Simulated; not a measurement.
# CsH (rocksalt (001) film, 2 layers): the gap up the ladder of methods, part 2 of 2

Aim: the gap of CsH (rocksalt (001) film, 2 layers) at several levels of theory on one structure, with the time that each takes.

Density functionals, hybrids and G0W0, plane waves, PAW. Known limits of the many-body steps: finite bands, screening cutoff and k mesh; no spin-orbit coupling in G0W0; screening cutoff under 40 eV in some runs.

So far. Step 3 (LDA+SOC on the 4×4×1 mesh): Over mesh and listed points the gap is 2.530 eV, direct, at k = (0.450, 0.000, 0.000). On the 4×4×1 mesh alone the same run gives 2.539 eV, so that mesh misses an edge of LDA+SOC: 2.539 − 2.530 = +0.009 eV. LDA+SOC against LDA: 2.530 − 2.530 = +0.000 eV, with the same mesh, set of files (read in its fully relativistic form for the spin-orbit run) and cutoff, and both edges at the same k points.

## (5) G0W0@LDA, 4×4×1 mesh, 708 empty bands, screening to 65 eV, PAW set soft_1 files

G0W0 replaces the xc potential by a self-energy built once from the orbitals of the start. Levels are corrected in the window of bands that the input names, at points of the mesh.

This step: G0W0 on LDA, plane waves, PAW; PAW set soft_1.

input.yaml reads:

```yaml
crystal:
  lattice:
    - [4.5085128368, 0.0, 0.0]
    - [0.0, 4.5085128368, 0.0]
    - [0.0, 0.0, 29.3]
  atoms:
    - { symbol: Cs, position: [0.0, 0.0, 0.4478882943] }
    - { symbol: H, position: [0.5, 0.5, 0.4520930611] }
    - { symbol: Cs, position: [0.5, 0.5, 0.5521117057] }
    - { symbol: H, position: [0.0, 0.0, 0.5479069389] }
  periodic: [true, true, false]
kpoints:
  mp_grid: { grid: [4, 4, 1] }
hamiltonian:
  xc: lda
  pseudopotentials: { kind: paw, paw: { folder: soft_1 }, xc_functional: pbe }
scf:
  occupations: { method: fixed }
  convergence: { dr2_threshold: 1.0e-10 }
gw:
  n_empty_bands: 708
  ecut_chi: 65.0
  qp_bands: [v2, c2]
  qp_kpoints: band_edges
  screening: { model: contour_deformation }
```

On the command line:

```sh
$ dft run input.yaml --threads 2 --pin off --max-ram 92160MiB --backend cuda --events-out ev --progress --plain --runs-dir out --devices 1 --max-vram 13GiB
```

Numbers of over 12 decimals in the logs are rounded to 6 here.

Log:

```text
GPUs: using 1 of 1 available (devices: 1).
[...]
GPU FFT provider: cuFFT
GPU libraries: cuBLAS 13.8.2, cuFFT 12.4.0, cuSOLVER 12.3.4
Crystal: 4 atoms, lattice volume = 595.572 Å³
Basis set: ecut = 420 eV, 11681 PW (Γ)
Bands: 14, of which v1, the nominal top of the filled ones, is band 10 counted from 1 (9 counted from 0)
Symmetry: 16 space group operations
[...]
k-points: 6 of 16
[...]
2    10     -3.3995   -13.6973     1.7875   -10.4713  0.7495    -4.9185    -4.8380  root
[...]
4     9     -3.7890   -13.2498     1.9082    -9.9072  0.7397    -5.3194    -5.2234  root
     4    10     -3.7890   -13.2498     1.9082    -9.9072  0.7397    -5.3194    -5.2234  root
     4    11     -0.1389    -3.2924    -2.7229    -7.2801  0.8278     1.1755     1.1259  root
     4    12     -0.1389    -3.2924    -2.7229    -7.2801  0.8278     1.1755     1.1259  root
[key lines of the parts left out:]
SCF converged after 9 iterations
Free energy (F): -11041.644074 eV
Fermi energy:    -3.399529 eV
```

The job ended after 30 s (1 × NVIDIA H100 80GB HBM3 (shared by 6 runs) with 2 threads of AMD EPYC 7R13 (Zen 3), shared host; peak memory 2.5 GiB).

Numbers from this step:

```
bands summed                                    : 718
plane waves in the screening matrix             : 679
G0W0 gap over the corrected points              : 4.676 eV
k of the valence top                            : 0, -0.5, 0
k of the conduction bottom                      : 0, 0, 0
starting gap on the mesh                        : 2.540 eV
Z at the valence top                            : 0.7495
Z at the conduction bottom                      : 0.8846
least direct G0W0 gap over the corrected points : 5.268 eV
```

Over 5 of 6 irreducible mesh points the G0W0 gap is 4.676 eV, from k = (0.000, -0.500, 0.000) to k = Γ. The LDA gap of this run on the mesh is 2.540 eV. The two states that bound the G0W0 gap lie that far apart at the start, so the correction of the gap is 4.676 − 2.540 = +2.136 eV. The program marks 2 of the 20 corrected levels as in doubt (energies apart), neither edge state among them.

## (6) All levels together

Each gap is the least one over the points named; times are wall times on shared hosts, not benchmarks. A G0W0 time includes the run's own self-consistent start. Runs with listed points see these and the mesh alone, so an edge that moves elsewhere is missed. Rows marked * are further runs, not shown as steps, whose inputs differ from the G0W0 step on the same start in the columns given; solver thresholds can differ too. Symmetry makes (0.500, 0.000, 0.000) and (0.000, -0.500, 0.000) one point.

```csv
level,mesh,"files, cutoff","bands summed, screening",points,gap (eV),valence top,conduction bottom,least direct gap (eV),time
LDA,4×4×1,"soft_1 PAW, 420 eV",-,mesh and path,2.530,"(0.450, 0.000, 0.000)","(0.450, 0.000, 0.000)",2.530,9.9 s
LDA+SOC,4×4×1,"soft_1 PAW, 420 eV",-,mesh and listed points,2.530,"(0.450, 0.000, 0.000)","(0.450, 0.000, 0.000)",2.530,7.8 s
HSE06,4×4×1,"soft_1 PAW, 420 eV",-,mesh and listed points,3.202,"(0.500, 0.000, 0.000)",Γ,3.695,24 s
G0W0@LDA*,4×4×1,"soft_1 PAW, 420 eV","302, 36 eV",5 of 6 irreducible mesh points,4.518,"(0.000, -0.500, 0.000)",Γ,5.153,14 s
G0W0@LDA,4×4×1,"soft_1 PAW, 420 eV","718, 65 eV",5 of 6 irreducible mesh points,4.676,"(0.000, -0.500, 0.000)",Γ,5.268,30 s
```

## (7) What came out

| Item | Value |
| --- | --- |
| LDA, over mesh and path | 2.530 eV |
| LDA+SOC, over mesh and listed points | 2.530 eV |
| HSE06, over mesh and listed points | 3.202 eV |
| G0W0@LDA (718 bands, 4×4×1), over 5 of 6 irreducible mesh points | 4.676 eV |
| known limits | finite bands, screening cutoff and k mesh; no spin-orbit coupling in G0W0; screening cutoff under 40 eV in some runs |

The rows run from 2.530 eV (LDA) to 4.676 eV (G0W0@LDA (718 bands, 4×4×1)). They differ in bands and screening cutoff of G0W0 and the points over which the gap was sought as well as in level, so only pairs that share these are like for like. LDA+SOC against LDA: 2.530 − 2.530 = +0.000 eV, with the same mesh, set of files (read in its fully relativistic form for the spin-orbit run) and cutoff, and both edges at the same k points. The spin-orbit run sees mesh and listed points alone, so its gap is an upper bound: the coupling can move an edge off these points, and the change over the zone, its sign included where it is small, is not known. G0W0@LDA (718 bands, 4×4×1) moves the gap of its own start on the mesh by 4.676 − 2.540 = +2.136 eV, between the same two levels. Over mesh and path, LDA puts the valence top at k = (0.450, 0.000, 0.000) and conduction bottom at k = (0.450, 0.000, 0.000), where no G0W0 correction was computed. The G0W0 gap over the whole zone is therefore not known from this run; at its settings it can only be equal to or under the 4.676 eV found, and no correction is carried over from another point. For the start itself the gap is 2.530 eV over mesh and path and 2.540 eV on the mesh of the G0W0 run. What spin-orbit coupling does to the G0W0 levels was not computed, so no sum with the G0W0 gap is formed. For G0W0@LDA: from 302 bands and 36 eV to 718 bands and 65 eV the gap moves by 4.676 − 4.518 = +0.158 eV; bands and screening cutoff rise together, so their parts are not told apart. Two runs can't test a law of convergence, so the limit is not known. For G0W0@LDA (718 bands, 4×4×1): the program marks 2 of the 20 corrected levels as in doubt (energies apart), neither edge state among them. The G0W0 runs are scalar-relativistic. No pair of G0W0 runs that differ in the mesh alone is shown (4×4×1 is a supercell whose nearest images lie 18 Å apart), so the error from the mesh is not known here. G0W0 is shown with one set of atomic data (soft_1 PAW), so the error from the files is not known here. A screening cutoff under 40 eV is crude: G0W0@LDA with 302 bands at 36 eV.

[Paths, hosts, dates, memory and timing lines, banners, echoed tables and standing remarks are left out of the program output.]

[Logs are printed without paths, hosts, clocks, repeated set-up lines and the standing remarks that a program may print on its own settings, such as how far it seeks lower states.]

[Runs of the session that timed out or met a known fault of the program may be left out.]

[Cells called generated may have been cut or substituted from an entry of the Crystallography Open Database or the Materials Project.]

[Hosts, paths, dates, database ids (printed as entryN), source tags and the programs' standing remarks are cut or masked in the printed files.]
